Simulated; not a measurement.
```xyz
6
Lattice="3.956 0.000 0.000 0.000 5.431 0.000 0.000 0.000 5.391" Properties=species:S:1:pos:R:3 pbc="T T T" subject="Na2PC2N (built on the sites of a database entry of NaCN): from the cell to its phonons" method="DFT PBEsol, scalar-relativistic, plane waves, PAW" program="unnamed code" settings_of_one_run="cutoff 420 eV, 6×4×4 k-mesh, 2×2×2 q-mesh, fixed occupations" cost="5 runs, 5.3 min in all on 8 threads of Arm Neoverse V1, shared host (the runs of this entry)" notes="The structure was built from a prototype and need not be the compound’s stable phase. The program’s warnings: phonon interpolation lacks quadrupole term and vibrations at or below zero. The program warns that the interpolation holds no quadrupole term, so branches close to Γ can be off in this crystal. The starting cell was built on a prototype and not taken from a measurement, so the phase need not exist. With the macroscopic field of the longitudinal modes the top of the zone-centre spectrum lies at 2083 cm⁻¹, against 2082 cm⁻¹ without it. The q mesh stands for a supercell only 7.9 Å across, so branches between the solved wavevectors are rough. These are harmonic frequencies at zero temperature: anharmonic shifts, linewidths and thermal expansion are left out." space_group_after_relaxation_within_0p01_a="Pmm2" volume_per_atom="19.3 Å³" gap_on_the_k_mesh="2.23 eV" highest_optical_mode_at_the_zone_centre_no_lo_to_term="2082 cm⁻¹" top_of_the_zone_centre_spectrum_with_the_field="2083 cm⁻¹" lowest_optical_zone_centre_mode="-61.8 cm⁻¹" mean_high_frequency_dielectric_constant="2.87" largest_born_charge_third_of_the_trace="1.15 e" lowest_mode_on_the_q_mesh_acoustic_modes_at_gamma_apart="-85.2 cm⁻¹" highest_frequency_on_the_path_or_at_a_solved_wavevector="2083 cm⁻¹" imaginary_modes_on_the_2x2x2_q_mesh="yes"
Na    0.000    0.000    0.953
Na    1.978    2.715    4.592
C     0.000    2.715    0.698
C     1.978    0.000    4.414
N     1.978    0.000    3.237
P     0.000    2.715    2.279
```

[Logs are printed without paths, hosts, clocks, repeated set-up lines and the standing remarks that a program may print on its own settings, such as how far it seeks lower states.]

[Hosts, paths, dates, database ids (printed as entryN), source tags and the programs' standing remarks are cut or masked in the printed files.]
